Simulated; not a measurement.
# Offsets and T(E) for GaN/AlN, part 5 of 5

Aim: the band alignment of GaN/AlN and what a thin layer of the second crystal passes. The lead is GaN zinc blende(001) and the layer set into it AlN zinc blende(001), on a common net of side 3.217 Å (+0.0 % and +3.4 % against typed lattice constants near PBE's). Layer spacings come from each crystal relaxed along the normal on that net, and the joins take bond lengths estimated from both crystals. The first steps treat the bulk crystals alone. PBEsol has lattice constants of its own, so the true strain differs. A measured valence offset exists (0.60 eV, GaN higher) and is compared at the end.

PBEsol DFT, plane waves, PAW files (the session's first sound run).

So far. Step 14 (Relaxation): The largest force component on a free atom ends at 0.0050 eV/Å. Step 15 (T(E) with relaxed joins, stack GaN 16 / AlN 12, barrier …): At the listed wavevectors the lead's channels close after +0.12 eV and open again at +1.74 eV (grid energies). At +1.94 eV, 0.2 eV over the upper of these grid energies, the mean transmission is 0.0065, and at -0.08 eV it is 0.068. In the worse lead the potential repeats within 0.4 meV, which the program lets pass.

## Step 16: Band offsets on the relaxed joins

This step: Band offsets by the line-up of averaged potentials, PBEsol DFT, plane waves, PAW files.

The spacings at the joins set the interface dipole, so the alignment is repeated on the relaxed stack.

Contents of align.yaml:

```yaml
offset:
  left: { bulk: { run: GaN.run }, window: [6.094, 10.535], period: 2.2206 }
  right: { bulk: { run: AlN.run }, window: [21.399, 25.566], period: 2.0835 }
  interface: { run: relaxed.run, axis: 3 }
```

Started as:

```bash
dft align-bands align.yaml -- --threads 4 --pin off
```

Numbers of over 12 decimals in the logs are rounded to 6 here.

The program printed:

```text
valence offset -0.567 eV, conduction offset +0.650 eV (right less left)
[...]
line-up +0.2178 eV
```

Elapsed: 0.07 s, on 4 threads of Arm Neoverse V2, shared host.

This step gave:

| Quantity | Value |
| --- | --- |
| valence-band offset | -0.5670 eV |
| conduction-band offset | 0.6503 eV |
| line-up of the mean potentials | 0.2178 eV |
| climb of the potential across the left window | 2.31e-4 eV |
| climb of the potential across the right window | 0.001853 eV |

The valence offset is -0.57 eV. Inside the windows the averaged potential varies by 0.0025 eV at most, within the program's limit of 0.03 eV. By hand: the valence edge lies +4.327 eV from the mean potential in the first crystal and +3.542 eV in the second, and the means differ by +0.218 eV across the join, so the offset is (+3.542) − (+4.327) + (+0.218) = -0.567 eV.

## Step 17: A repeat with changed settings

This step: PBEsol DFT, plane waves, PAW files; ballistic transmission by layer matching, the first crystal as both leads; changed: hamiltonian.xc = "revpbe", scf.eigensolver.kind = "davidson", hamiltonian.dispersion = "d4".

System of this step: GaN (16) / AlN (2). The cell holds 18 atoms: 9 N, 8 Ga and 1 Al. Its edges and angles: a = 3.217 Å, b = 3.217 Å, c = 19.979 Å, α = 85.4°, β = 85.4°, γ = 90.0°. Regions: 0: GaN, 16 atoms (8 N and 8 Ga); 1: AlN, 2 atoms (1 N and 1 Al). The structure's axis is c.

This run repeats an earlier one, its twin (the barrier run, GaN 16 / AlN 2), with three settings changed (hamiltonian.xc, scf.eigensolver.kind, hamiltonian.dispersion; files written aside). It is meant to test how much rests on the functional, whether the numerical route changes the result or only the time and that a pairwise dispersion term, which adds to the energy and not to the potential, leaves the transmission of fixed atoms as it is. Where the input is shown as a difference, that is against the step before, not the twin.

Contents of input.yaml:

```yaml
crystal:
  lattice:
    - [3.217, 0.0, 0.0]
    - [0.0, 3.217, 0.0]
    - [1.6085, 1.6085, 19.8487044043]
  atoms:
    - { symbol: "N", position: [0.5, 0.0, 0.0] }
    - { symbol: Ga, position: [0.4720314077, 0.4720314077, 0.0559371846] }
    - { symbol: "N", position: [-0.0559371846, 0.4440628154, 0.1118743691] }
    - { symbol: Ga, position: [-0.0839057769, -0.0839057769, 0.1678115537] }
    - { symbol: "N", position: [0.3881256309, -0.1118743691, 0.2237487383] }
    - { symbol: Ga, position: [0.3601570386, 0.3601570386, 0.2796859229] }
    - { symbol: "N", position: [-0.1678115537, 0.3321884463, 0.3356231074] }
    - { symbol: Ga, position: [-0.195780146, -0.195780146, 0.391560292] }
    - { symbol: "N", position: [0.2762512617, -0.2237487383, 0.4474974766] }
    - { symbol: Ga, position: [0.2482826694, 0.2482826694, 0.5034346612] }
    - { symbol: "N", position: [-0.2796859229, 0.2203140771, 0.5593718457] }
    - { symbol: Ga, position: [-0.3076545152, -0.3076545152, 0.6153090303] }
    - { symbol: "N", position: [0.1643768926, -0.3356231074, 0.6712462149] }
    - { symbol: Ga, position: [0.1364083003, 0.1364083003, 0.7271833995] }
    - { symbol: "N", position: [-0.391560292, 0.108439708, 0.783120584] }
    - { symbol: Ga, position: [-0.4195288843, -0.4195288843, 0.8390577686] }
    - { symbol: "N", position: [0.053130292, -0.446869708, 0.893739416] }
    - { symbol: Al, position: [0.0268878692, 0.0268878692, 0.9462242616] }
kpoints:
  mp_grid: { grid: [8, 8, 1] }
scf:
  occupations: { method: fixed }
  max_iter: 120
  eigensolver: { kind: davidson }
hamiltonian:
  xc: revpbe
  dispersion: d4
output:
  eigenvalues: true
  transmission:
    leads: [[7, 9]]
    kpoints: [[0.0, 0.0]]
    e_range: [-1.5, 3.6]
    de: 0.06
  write_potential: true
  write_density: true
  volumetric_format: npy
```

Started as:

```bash
dft run input.yaml --threads 4 --pin off --max-ram 10240MiB --backend cpu --events-out ev --progress --plain --runs-dir out
```

The program printed:

```text
[...]
davidson cushion auto → on  (no smearing: the cushion is to keep the highest requested band from converging to the state above it; pin scf.eigensolver.cushion to override)
Crystal: 18 atoms, lattice volume = 205.416 Å³
Basis set: ecut = 420 eV, 4015 PW (Γ)
Bands: 94, of which v1, the nominal top of the filled ones, is band 76 counted from 1 (75 counted from 0)
Symmetry: 1 space group operations
k-points: 34 of 64 (time reversal used)
[...]
SCF iter   1: F=—  HF=-34323.258838 eV  |F-HF|=—  |Δ(HF+E_count)|=         —  Δρ=2.71e-3  dr2=1.24e-2  ethr=1.77e-3  ⟨swp⟩=7.5  Hψ=14847  notcnv=0
[...]
SCF iter   7: F=-34323.259317 eV  HF=-34323.259317 eV  |F-HF|=4.77e-8  |Δ(HF+E_count)|=   8.97e-8  Δρ=7.09e-6  dr2=8.74e-8  ethr=4.42e-10  ⟨swp⟩=3.5  Hψ=10251  notcnv=0
SCF 1 converged in 7 iterations: F = -34323.259317 eV  dr2 = 8.74e-8
[...]
transmission: 3 of 26 steps passed
transmission: 11 of 26 steps passed
transmission: 19 of 26 steps passed
transmission: 26 of 26 steps passed
SCF converged after 7 iterations
Free energy (F): -34323.259317 eV
[...]
Internal energy: -34323.259317 eV  (E = F + TS)
E sigma→0 (E₀):  -34323.259317 eV
Fermi energy:    9.464044 eV
[...]
--- Band table (eV; the first three rows and the last of 34) ---
  k-point 0: bands = [... 72 lower, 9.0563, 9.3793, 9.3808, 9.4640, 11.2999, 12.5036, 12.7002, 12.7791, ... 14 higher]
  k-point 1: bands = [... 72 lower, 9.0968, 9.1915, 9.2707, 9.3300, 12.1577, 12.8280, 13.0417, 13.2930, ... 14 higher]
  k-point 2: bands = [... 72 lower, 8.9129, 8.9678, 8.9836, 9.1620, 13.3990, 13.4985, 13.6740, 14.2229, ... 14 higher]
  k-point 33: bands = [... 72 lower, 6.7705, 6.7896, 6.8869, 6.8902, 12.7905, 13.0094, 13.2078, 13.8053, ... 14 higher]
--- Transmission ---
  basis      : 89 plane waves across, 26 finite elements along
  points     : 1, as listed
[...]
channels       : 0.000000e0 a spin
[...]
slowest decay  : 0.1278 /Å at (0.0000, 0.0000)
  junction   : crystal 0 to crystal 0, 9.95 to 27.58 Å
    transmission   : 0.000000e0 a spin
[...]
```

It took 28 s on 4 threads; peak memory 0.97 GiB.

Numbers from this step:

```yaml
free_energy: -34323.2593 eV
fermi_energy: 9.464 eV
gap_on_the_k_mesh: 1.836 eV
potential_step_in_the_lower_lead: 1.2 meV
```

One spin. The transmission, mean over the listed wavevectors by energy, zero at the highest filled level on the SCF mesh:

| energy (eV) | transmission, mean over the listed wavevectors |
| --- | --- |
| -1.50 | 2.27 |
| -1.32 | 2.23 |
| -1.14 | 2.19 |
| -0.96 | 2.13 |
| -0.78 | 2.05 |
| -0.60 | 1.94 |
| -0.42 | 1.77 |
| -0.24 | 1.48 |
| -0.12 | 1.15 |
| 0.00 | 0.642 |
| 0.06 | 0.350 |
| 0.24 | 0 |
| 0.42 | 0 |
| 0.60 | 0 |
| 0.78 | 0 |
| 0.96 | 0 |
| 1.14 | 0 |
| 1.32 | 0 |
| 1.50 | 0 |
| 1.68 | 0 |
| 1.86 | 0.634 |
| 2.04 | 0.780 |
| 2.22 | 0.833 |
| 2.34 | 0.853 |
| 2.52 | 0.873 |
| 2.70 | 0.883 |
| 2.82 | 0.886 |
| 2.88 | 0.886 |
| 3.06 | 0.861 |
| 3.24 | 0.895 |
| 3.42 | 1.54 |
| 3.60 | 1.76 |

The mean transmission between -1.50 and +3.60 eV is 0.912 against 0.961 in the twin: a change of -5 %, at 1.4 times the CPU time.

## Step 18: Results

| Item | Value |
| --- | --- |
| valence-band offset (barrier less lead) | -0.745 eV |
| conduction-band offset (barrier less lead) | 0.472 eV |
| valence-band offset, relaxed joins | -0.567 eV |
| conduction-band offset, relaxed joins | 0.650 eV |

On joins as laid the valence offset is -0.74 eV and the conduction offset +0.47 eV. The second crystal's gap straddles the lead's (type I), so it is a barrier for electrons and for holes. Relaxing the joins moves the cell's gap from 2.03 to 2.02 eV. The offsets join the lowest edges, whatever their valley, so carriers of one wavevector can meet a higher barrier. On relaxed joins the offsets are -0.57 and +0.65 eV, of the same type. Experiment puts the valence edge of GaN 0.60 ± 0.24 eV above that of AlN (photoemission on the polar wurtzite face, quoted from earlier work; Band offsets of non-polar A-plane GaN/AlN and AlN/GaN heterostructures measured by X-ray photoemission spectroscopy, 2014). This run gives +0.57 eV, within 0.1 eV of it. Strain and layer thickness needn't match the sample's. A semilocal functional narrows gaps, and that error enters the offsets. The transmission is the mean over the listed wavevectors alone, without spin-orbit coupling.

[Logs are printed without paths, hosts, clocks, repeated set-up lines and the standing remarks that a program may print on its own settings, such as how far it seeks lower states.]

[Hosts, paths, dates, database ids (printed as entryN), source tags and the programs' standing remarks are cut or masked in the printed files.]
